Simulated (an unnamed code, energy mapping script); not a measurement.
## KCrO2 in the alpha-NaFeO2 structure: exchange couplings from total energies

Wanted: the magnetic order of KCrO2 in the alpha-NaFeO2 structure, its couplings and an estimate of its ordering temperature, by PBE+U (2.8 eV).

Calculated with the unnamed code; PBE with U = 2.8 eV on Cr d, ortho-atomic projectors, SCF threshold 1e-05 eV, cutoff 650 eV; plane waves, U on orthogonalised atomic orbitals unless named otherwise, collinear spin, no spin–orbit coupling.

## 1. The starting structure

It takes space group R-3m (No. 166, trigonal). The conventional cell has a = 3.084 Å, b = 3.084 Å, c = 17.760 Å, α = 90.00°, β = 90.00°, γ = 120.00°. Nearest to K lie 6 O at 2.64 Å. Nearest to Cr lie 6 O at 2.05 Å. Nearest to O lie 3 Cr at 2.05 Å and 3 K at 2.64 Å. alpha-NaFeO2 prototype, lattice guessed from radii. Farther neighbours and most contacts between anions are not listed.

This cell was built for the study (alpha-NaFeO2 prototype, lattice guessed from radii), not taken from an experiment; the compound need not form in this structure.

The cell was relaxed beforehand in the unnamed code under PBE with U = 3.5 eV on Cr d, ortho-atomic projectors, D3(BJ) dispersion, from parallel moments.

The U corrects the self-interaction that lets semilocal functionals spread d and f electrons too far. Its value here is typed, not computed. Settings are also changed on purpose: SCF threshold 1e-05 eV, cutoff 650 eV.

## 2. Seed run in the crystal's own cell

A corrected shell can settle in several orbital fillings. One parallel run, with an occupation width a fifth wider than the orders use, therefore is to supply the occupation matrices. All orders start from them.

input.yaml

```yaml
crystal:
  lattice:
    - [1.541988972, 0.890267748, 5.92005113]
    - [-1.541988972, 0.890267748, 5.92005113]
    - [0.0, -1.780535496, 5.92005113]
  atoms:
    - { symbol: K, position: [0.0, 0.0, 0.0] }
    - { symbol: Cr, position: [0.5, 0.5, 0.5], spin: 3.0 }
    - { symbol: O, position: [0.223953464, 0.223953464, 0.223953464] }
    - { symbol: O, position: [0.776046536, 0.776046536, 0.776046536] }
magnetization:
  spin_polarized: true
kpoints:
  mp_grid: { grid: [10, 10, 10] }
hamiltonian:
  xc: pbe
  hubbard:
    sites: [{ species: Cr, l: d, u_eff: 2.8 }]
    projectors: ortho-atomic
scf:
  occupations: { method: fermi_dirac, width: 0.06 }
  convergence: { dr2_threshold: 1.0e-05 }
output:
  eigenvalues: true
basis:
  ecutwfc: 650.0
```

Command:

```sh
$ dft run input.yaml --threads 4 --pin off --max-ram 8192MiB --backend cpu --events-out ev --progress --plain --runs-dir out
```

Numbers of over 12 decimals in the logs are rounded to 6 here.

Output:

```text
basis.fft_grid_basis auto: the FFT boxes are laid along the combinations [[1, 0, -1], [0, 1, -1], [0, 0, 1]] of the cell's own vectors, 3.084, 3.084 and 6.182 Å long. The dense box has 27×27×54 points. Along the cell's own vectors, as sized, it would have 54×54×54, 4.00 times as many. Of the 12 symmetry operations that the crystal satisfies within crystal.symmetry.tolerance (time reversal apart; of a slab, those that [...]
Engine: dft, aarch64-unknown-linux-gnu
Pseudopotentials: kind: paw
Pseudopotential: K, paw, valence charge 9, recommended cutoff 420 eV (normal), K.paw
Pseudopotential: Cr, paw, valence charge 14, recommended cutoff 420 eV (normal), Cr.paw
Pseudopotential: O, paw, valence charge 6, recommended cutoff 420 eV (normal), O.paw
Functional definition: PBE
  parameter kappa = 0.804
  parameter beta = 0.066725
  exchange = pbe_x(kappa = kappa, mu = beta*pi^2/3)
  correlation = pbe_c(beta = beta)
Crystal: 4 atoms, lattice volume = 48.762 Å³
Basis set: ecut = 650 eV, 1831 PW (Γ), FFT grids on a1−a3, a2−a3, a3
Bands: 23, of which v1, the nominal top of the filled ones, is band 18 counted from 1 (17 counted from 0)
Symmetry: 12 space group operations
Space group: R-3m (ITA 166), of the structure as read, at distance tolerance 3.7e-5 Å
Magnetic group: BNS 166.97 (UNI 1327), of the structure as read, at distance tolerance 3.7e-5 Å
k-points: 116 of 1000
Non-local potential: K, projectors of the file, l = 0: 3, l = 1: 2, l = 2: 2
Non-local potential: Cr, projectors of the file, l = 0: 3, l = 1: 2, l = 2: 3, l = 3: 1
Non-local potential: O, projectors of the file, l = 0: 2, l = 1: 2, l = 2: 1
PAW form: soft (Blöchl's): semilocal exchange-correlation on the pseudo side does not see the compensation charge
PAW one-centre angular grid: K, 110 points (default); XC on 64 Gauss nodes
PAW one-centre angular grid: Cr, 590 points (default); XC on 64 Gauss nodes
PAW one-centre angular grid: O, 110 points (default); XC on 64 Gauss nodes
Initial density: superposition of atomic densities (chi_scale 0.1, normalization cell, long waves kept (reshape's long-wave potential 0.18 eV rms))
Starting moments: Σ|m| = 3 μB on 1 of 4 sites
Initial wavefunctions: pseudopotential atomic-orbital guess
Functional: x = pbe(κ = 0.804, μ = 0.219515), c = pbe(β = 0.066725)
SCF iter   1: F=—  HF=-6051.324750 eV  |F-HF|=—  |Δ(HF+E_count)|=         —  Δρ=7.30e-2 (↑7.30e-2 ↓3.87e-2)  dr2=1.18e1  dr2_m=4.41e-1  M=2.600 μB ∫|m|=3.004 μB  β_m=0.30  ethr=3.10e-3  ⟨swp⟩=6.9  Hψ=26060  notcnv=0
preconditioner: auto → Kerker (q_TF=auto, 2.582 Å⁻¹)  [metal: Δε(μ)=0.013 eV  Ē_g=12.533 eV  σ=0.060 eV  W_gap=0.05  n_scr=16 (ndim 8)  ℏωp=26.6 eV  f_vac=0.000  D(μ)=3.80/eV (n_scr^D=42)]
[...]
SCF iter  10: F=—  HF=-6050.964743 eV  |F-HF|=—  |Δ(HF+E_count)|=   4.47e-4  Δρ=1.07e-3 (↑1.07e-3 ↓6.47e-4)  dr2=2.05e-4  dr2_m=3.14e-4  M=3.000 μB ∫|m|=3.221 μB  β_m=0.74  ethr=4.42e-7  ⟨swp⟩=2.0  Hψ=10165  notcnv=0  defer=119
SCF iter  11: F=—  HF=-6050.964949 eV  |F-HF|=—  |Δ(HF+E_count)|=   2.05e-4  Δρ=1.76e-4 (↑1.76e-4 ↓6.63e-5)  dr2=1.48e-5  dr2_m=2.63e-6  M=3.000 μB ∫|m|=3.207 μB  β_m=0.68  ethr=4.42e-7  ⟨swp⟩=2.0  Hψ=9282  notcnv=0  defer=119
iter 12 met the thresholds in force, and the SCF goes on: an eigenvalue changes by 3.23 meV, over its tolerance of 0.50 meV (output.eigenvalues, Limitations)
SCF iter  12: F=-6050.964944 eV  HF=-6050.964944 eV  |F-HF|=1.71e-7  |Δ(HF+E_count)|=   5.14e-6  Δρ=4.57e-5 (↑3.50e-5 ↓4.57e-5)  dr2=7.31e-7  dr2_m=6.43e-7  M=3.000 μB ∫|m|=3.206 μB  β_m=0.75  ethr=2.86e-8  ⟨swp⟩=6.3  Hψ=21347  notcnv=0
SCF iter  13: F=-6050.964944 eV  HF=-6050.964944 eV  |F-HF|=5.36e-9  |Δ(HF+E_count)|=   2.92e-7  Δρ=1.28e-5 (↑1.28e-5 ↓1.15e-5)  dr2=3.36e-8  dr2_m=5.85e-8  M=3.000 μB ∫|m|=3.206 μB  ethr=2.09e-9  ⟨swp⟩=1.5  Hψ=15991  notcnv=0
SCF 1 converged in 13 iterations: F = -6050.964944 eV  dr2 = 3.36e-8
[...]
SCF converged after 13 iterations
an eigenvalue changed by more than its tolerance at an iteration that met the thresholds in force, so the SCF went on 1 time: the last check found none over its tolerance
Magnetization: 3.0000 μB (19.0000 up, 16.0000 down)
Absolute magnetization: 3.2072 μB (∫|ρ↑−ρ↓|, with the PAW one-centre terms)
Spin contamination: 0.0347 ħ² per cell (⟨S²⟩ above its minimum at these occupations)
Per-site moments (μB) at R_I (Å): [(0.000868816, 1.086999), (2.533603, 0.845922), (-0.034275, 0.845922), (-0.034275, 0.845922)]
Free energy (F): -6050.964944 eV
Harris-Foulkes:  -6050.964944 eV  (|F-HF|=5.36e-9)
Internal energy: -6050.964944 eV  (E = F + TS)
E sigma→0 (E₀):  -6050.964944 eV
Fermi energy:    11.323219 eV
--- Per-component energies (eV) ---
  E_band       = -293.617977
  E_kinetic    = 946.307486
  E_local      = -3027.952200  (includes V_loc(G=0)·N_el)
  E_nonlocal   = 189.421653
  E_hartree    = 1236.377256
  E_xc         = -422.986293
  E_vxc        = -532.112833  (∫ρ·V_xc dr)
  E_hubbard    = 1.479764  (on-site DFT+U / exact-exchange correction)
  E_vhub       = -3.124157  (the Hubbard potential's part of the band-sum identity)
  E_paw        = -2293.464276  (= ΣΔE_a)
  E_vpaw       = -338.910363  (= ΣTr[D̂ρ^β])
  E_aug_tail   = 0.000933  (compensation charges beyond the density's cutoff)
  E_ewald      = -2680.149266
  E_smearing   = -0.000000  (= −TS)
  E_closure    = 0.000000  (closes the sum)
  Σ components = -6050.964944   (vs F -6050.964944, Δ=0.00e0)
--- Band table (eV; the first three rows and the last of 232) ---
  k-point 0 ↑: bands = [... 14 lower, 8.2912, 8.7167, 8.7890, 8.7890, 9.7120, 13.5159, 13.5159, 13.7971, ... 1 higher]
  k-point 1 ↑: bands = [... 14 lower, 7.9333, 8.6417, 8.8897, 9.0636, 9.8143, 13.3042, 13.4919, 14.2387, ... 1 higher]
  k-point 2 ↑: bands = [... 14 lower, 7.4539, 8.5345, 9.0308, 9.2882, 9.8516, 12.8857, 13.4575, 15.1494, ... 1 higher]
  k-point 115 ↓: bands = [... 14 lower, 8.6426, 8.6426, 13.8010, 13.8010, 14.2942, 14.4085, 15.2640, 15.2640, ... 1 higher]
Occupation matrices written to <dir>
```

The job ended after 13 s (4 threads of Arm Neoverse V1, shared host; peak memory 0.71 GiB).

Reading the cycles: dr2 is the Hartree energy of the density residual (eV), the measure of convergence; HF is the Harris–Foulkes estimate of the energy, which meets the free energy F at convergence.

Residual by cycle:

cycle, log10 residual and a bar from the least value:
```
        1        1.1 ##############################
        2        0.5 ############################
        3        0.0 ##########################
        4       -0.9 #######################
        5       -1.7 ####################
        6       -2.4 ##################
        8       -1.4 #####################
        9       -3.8 #############
       10       -3.7 #############
       11       -4.8 #########
       12       -6.1 #####
       13       -7.5
```

The run finished with changed settings (dr2 = 1e-05 and ecut = 650); it serves as a test.

## 3. Parallel start in cell A (8 atoms)

Each cell gets its own parallel run on the same mesh, so that most of the mesh error cancels in the differences.

input.yaml

```yaml
crystal:
  lattice:
    - [-1.541988972, 2.670803244, 0.0]
    - [-4.625966916, -2.670803244, 0.0]
    - [1.541988972, 0.890267748, 5.92005113]
  atoms:
    - { symbol: K, position: [0.5, 0.5, 0.0] }
    - { symbol: K, position: [0.0, 0.0, 0.0] }
    - { symbol: Cr, position: [0.5, 0.0, 0.5], spin: 3.0 }
    - { symbol: Cr, position: [0.0, 0.5, 0.5], spin: 3.0 }
    - { symbol: O, position: [0.5, 0.723953464, 0.671860392] }
    - { symbol: O, position: [0.0, 0.223953464, 0.671860392] }
    - { symbol: O, position: [0.5, 0.276046536, 0.328139608] }
    - { symbol: O, position: [0.0, 0.776046536, 0.328139608] }
magnetization:
  spin_polarized: true
kpoints:
  mp_grid: { grid: [8, 5, 5] }
hamiltonian:
  xc: pbe
  hubbard:
    sites:
      - { species: Cr, l: d, u_eff: 2.8 }
      - { site: 2, l: d, u_eff: 2.8, starting_ns: [{ spin: up, occupation_matrix: cr2_major }, { spin: down, occupation_matrix: cr2_minor }] }
      - { site: 3, l: d, u_eff: 2.8, starting_ns: [{ spin: up, occupation_matrix: cr2_major }, { spin: down, occupation_matrix: cr2_minor }] }
    projectors: ortho-atomic
    occupation_matrices:
      cr2_major:
        matrix:
          - [0.988, 0.0, 0.0, 0.0, 0.0]
          - [0.0, 0.605, 0.0, 0.0, 0.316]
          - [0.0, 0.0, 0.605, 0.316, 0.0]
          - [0.0, 0.0, 0.316, 0.727, 0.0]
          - [0.0, 0.316, 0.0, 0.0, 0.727]
      cr2_minor:
        matrix:
          - [0.077, 0.0, 0.0, 0.0, 0.0]
          - [0.0, 0.164, 0.0, 0.0, -0.073]
          - [0.0, 0.0, 0.164, -0.073, 0.0]
          - [0.0, 0.0, -0.073, 0.144, 0.0]
          - [0.0, -0.073, 0.0, 0.0, 0.144]
scf:
  occupations: { method: fermi_dirac, width: 0.05 }
  convergence: { dr2_threshold: 1.0e-05 }
output:
  eigenvalues: true
basis:
  ecutwfc: 650.0
```

Output:

```text
[...]
Crystal: 8 atoms, lattice volume = 97.523 Å³
Basis set: ecut = 650 eV, 3659 PW (Γ)
Bands: 46, of which v1, the nominal top of the filled ones, is band 35 counted from 1 (34 counted from 0)
Symmetry: 8 space group operations
[...]
k-points: 65 of 200
[...]
Starting moments: Σ|m| = 6 μB on 2 of 8 sites
[...]
SCF iter   1: F=—  HF=-12104.275150 eV  |F-HF|=—  |Δ(HF+E_count)|=         —  Δρ=6.91e-2 (↑6.91e-2 ↓3.74e-2)  dr2=1.88e1  dr2_m=8.23e-1  M=5.794 μB ∫|m|=6.038 μB  β_m=0.30  ethr=3.10e-3  ⟨swp⟩=9.5  Hψ=27251  notcnv=0  defer=8
[...]
SCF iter   2: F=—  HF=-12103.232187 eV  |F-HF|=—  |Δ(HF+E_count)|=    1.04e0  Δρ=3.75e-2 (↑3.75e-2 ↓2.79e-2)  dr2=7.94e0  dr2_m=2.87e-1  M=6.000 μB ∫|m|=6.295 μB  β_m=1.00  ethr=3.10e-3  ⟨swp⟩=3.4  Hψ=11939  notcnv=0  defer=449
[...]
spin=Collinear: Resta preconditioning applied to the charge; magnetization (m = ρ↑ − ρ↓) channel mixes plain (no charge-response kernel on spin).
SCF iter   3: F=—  HF=-12102.357227 eV  |F-HF|=—  |Δ(HF+E_count)|=   8.75e-1  Δρ=1.28e-2 (↑1.28e-2 ↓1.18e-2)  dr2=1.89e0  dr2_m=1.54e-2  M=6.000 μB ∫|m|=6.415 μB  β_m=1.00  ethr=3.10e-3  ⟨swp⟩=3.1  Hψ=13577  notcnv=0  defer=518
[...]
SCF iter  13: F=-12101.929886 eV  HF=-12101.929886 eV  |F-HF|=2.96e-7  |Δ(HF+E_count)|=   1.71e-7  Δρ=1.09e-5 (↑1.09e-5 ↓6.78e-6)  dr2=3.13e-7  dr2_m=5.82e-9  M=6.000 μB ∫|m|=6.412 μB  ethr=2.21e-10  ⟨swp⟩=1.9  Hψ=18441  notcnv=0
SCF 1 converged in 13 iterations: F = -12101.929886 eV  dr2 = 3.13e-7
[...]
SCF converged after 13 iterations
[...]
Magnetization: 6.0000 μB (38.0000 up, 32.0000 down)
Absolute magnetization: 6.4143 μB (∫|ρ↑−ρ↓|, with the PAW one-centre terms)
[...]
Per-site moments (μB) at R_I (Å): [(0.000865378, 1.086999), (0.000865378, 1.086999), (2.533578, 0.845922), (2.533578, 0.845922), (-0.034242, 0.845922), (-0.034242, 0.845922), (-0.034242, 0.845922), (-0.034242, 0.845922)]
Free energy (F): -12101.929886 eV
[...]
Internal energy: -12101.929886 eV  (E = F + TS)
E sigma→0 (E₀):  -12101.929886 eV
Fermi energy:    11.319758 eV
[...]
--- Specified on-site occupations, and those of the state reported ---
  electrons in the specified blocks: 8.6900 specified, 8.6910 found
  site 2 (l=d) ↓: largest change of an orbital's occupation 0.0005; electrons 0.6930 specified, 0.6930 found; spectral distance 0.0008
[...]
site 2 (l=d) ↑: largest change of an orbital's occupation 0.0003; electrons 3.6520 specified, 3.6525 found; spectral distance 0.0004
[...]
--- Band table (eV; the first three rows and the last of 130) ---
  k-point 0 ↑: bands = [... 31 lower, 8.5932, 8.7167, 8.7891, 8.7891, 8.8005, 9.2917, 9.7124, 12.9164, ... 7 higher]
  k-point 1 ↑: bands = [... 31 lower, 8.4347, 8.6817, 8.7618, 8.7618, 8.8011, 9.3178, 9.7587, 12.9810, ... 7 higher]
  k-point 2 ↑: bands = [... 31 lower, 8.2999, 8.7176, 8.7176, 8.7645, 8.8019, 9.3570, 9.7920, 13.0916, ... 7 higher]
  k-point 64 ↓: bands = [... 31 lower, 7.9129, 13.2343, 13.2343, 14.4819, 14.4819, 14.5047, 14.5047, 14.7381, ... 7 higher]
Occupation matrices written to <dir>
```

Run time: 41 s. Hardware: 4 threads; peak memory 1.2 GiB; 2.6 min of CPU time.

The run ends ferromagnetic.

## 4. Run 2 (compensated +−; cell A, 8 atoms)

This order reverses 4 of the 6 neighbours at 3.08 Å, 4 of the 6 neighbours at 5.34 Å and 4 of the 12 neighbours at 6.17 Å, counted for an average magnetic atom.

input.yaml: that of step 3 with these lines changed.

```diff
@@ -9,3 +9,3 @@
     - { symbol: Cr, position: [0.5, 0.0, 0.5], spin: 3.0 }
-    - { symbol: Cr, position: [0.0, 0.5, 0.5], spin: 3.0 }
+    - { symbol: Cr, position: [0.0, 0.5, 0.5], spin: -3.0 }
     - { symbol: O, position: [0.5, 0.723953464, 0.671860392] }
@@ -24,3 +24,3 @@
       - { site: 2, l: d, u_eff: 2.8, starting_ns: [{ spin: up, occupation_matrix: cr2_major }, { spin: down, occupation_matrix: cr2_minor }] }
-      - { site: 3, l: d, u_eff: 2.8, starting_ns: [{ spin: up, occupation_matrix: cr2_major }, { spin: down, occupation_matrix: cr2_minor }] }
+      - { site: 3, l: d, u_eff: 2.8, starting_ns: [{ spin: up, occupation_matrix: cr2_minor }, { spin: down, occupation_matrix: cr2_major }] }
     projectors: ortho-atomic
```

Output:

```text
[...]
Crystal: 8 atoms, lattice volume = 97.523 Å³
Basis set: ecut = 650 eV, 3659 PW (Γ)
Bands: 46, of which v1, the nominal top of the filled ones, is band 35 counted from 1 (34 counted from 0)
Symmetry: 4 space group operations
[...]
k-points: 65 of 200
[...]
Starting moments: Σ|m| = 6 μB on 2 of 8 sites
Starting magnetic order: antiferromagnet; a translation exchanges its spin sublattices: spin-degenerate at every k-point
[...]
the translation (0.5, 0.5, 0) carries every atom to within crystal.symmetry.tolerance of an atom of its element with the starting moment reversed, but both spin channels are solved: the dense FFT box has an odd point count along it
SCF iter   1: F=—  HF=-12104.437946 eV  |F-HF|=—  |Δ(HF+E_count)|=         —  Δρ=5.82e-2 (↑5.82e-2 ↓5.82e-2)  dr2=2.04e1  dr2_m=9.37e-1  M=0.000 μB ∫|m|=5.816 μB  β_m=0.30  ethr=3.10e-3  ⟨swp⟩=8.2  Hψ=26629  notcnv=0  defer=48
[...]
SCF iter  13: F=-12101.916253 eV  HF=-12101.916253 eV  |F-HF|=3.58e-7  |Δ(HF+E_count)|=   2.82e-6  Δρ=1.06e-5 (↑1.06e-5 ↓1.04e-5)  dr2=4.06e-7  dr2_m=5.34e-9  M=0.000 μB ∫|m|=6.332 μB  ethr=1.88e-9  ⟨swp⟩=2.0  Hψ=18370  notcnv=0
SCF 1 converged in 13 iterations: F = -12101.916253 eV  dr2 = 4.06e-7
[...]
SCF converged after 13 iterations
[...]
Magnetization: 0.0000 μB (35.0000 up, 35.0000 down)
Absolute magnetization: 6.3499 μB (∫|ρ↑−ρ↓|, with the PAW one-centre terms)
[...]
Per-site moments (μB) at R_I (Å): [(-0.00211563, 1.086999), (0.00211554, 1.086999), (2.493916, 0.845922), (-2.493914, 0.845922), (0.00801884, 0.845922), (-0.00801886, 0.845922), (0.00801884, 0.845922), (-0.00801886, 0.845922)]
Free energy (F): -12101.916253 eV
[...]
Internal energy: -12101.916253 eV  (E = F + TS)
E sigma→0 (E₀):  -12101.916253 eV
Fermi energy:    11.230644 eV
[...]
--- Specified on-site occupations, and those of the state reported ---
  electrons in the specified blocks: 8.6900 specified, 8.6951 found
[...]
--- Band table (eV; the first three rows and the last of 130) ---
  k-point 0 ↑: bands = [... 31 lower, 8.7366, 8.7532, 8.7538, 9.2481, 13.1172, 13.2071, 13.3154, 13.8947, ... 7 higher]
  k-point 1 ↑: bands = [... 31 lower, 8.7259, 8.7269, 8.7927, 9.2981, 13.1685, 13.2346, 13.4093, 14.0953, ... 7 higher]
  k-point 2 ↑: bands = [... 31 lower, 8.6823, 8.6835, 8.8437, 9.3412, 13.2540, 13.2786, 13.6133, 14.2892, ... 7 higher]
  k-point 64 ↓: bands = [... 31 lower, 7.8833, 8.8304, 9.0039, 9.2984, 12.8551, 13.2199, 13.8776, 14.0427, ... 7 higher]
Occupation matrices written to <dir>
```

Run time: 39 s. Hardware: 4 threads; peak memory 1.2 GiB; 2.6 min of CPU time.

The run ends antiferromagnetic, 6.82 meV a magnetic atom above the parallel order of its cell.

[end of part 1 of 3]

[Logs and program files are shortened in this print: banners, set-up blocks, solver, clock and traceback lines can be left out without a mark of their own.]

[Logs are printed without paths, hosts, clocks, repeated set-up lines and the standing remarks that a program may print on its own settings, such as how far it seeks lower states.]

[Hosts, paths, dates, database ids (printed as entryN), source tags and the programs' standing remarks are cut or masked in the printed files.]

[Where a cell is said to come from a database of computed structures, the database is the Materials Project.]
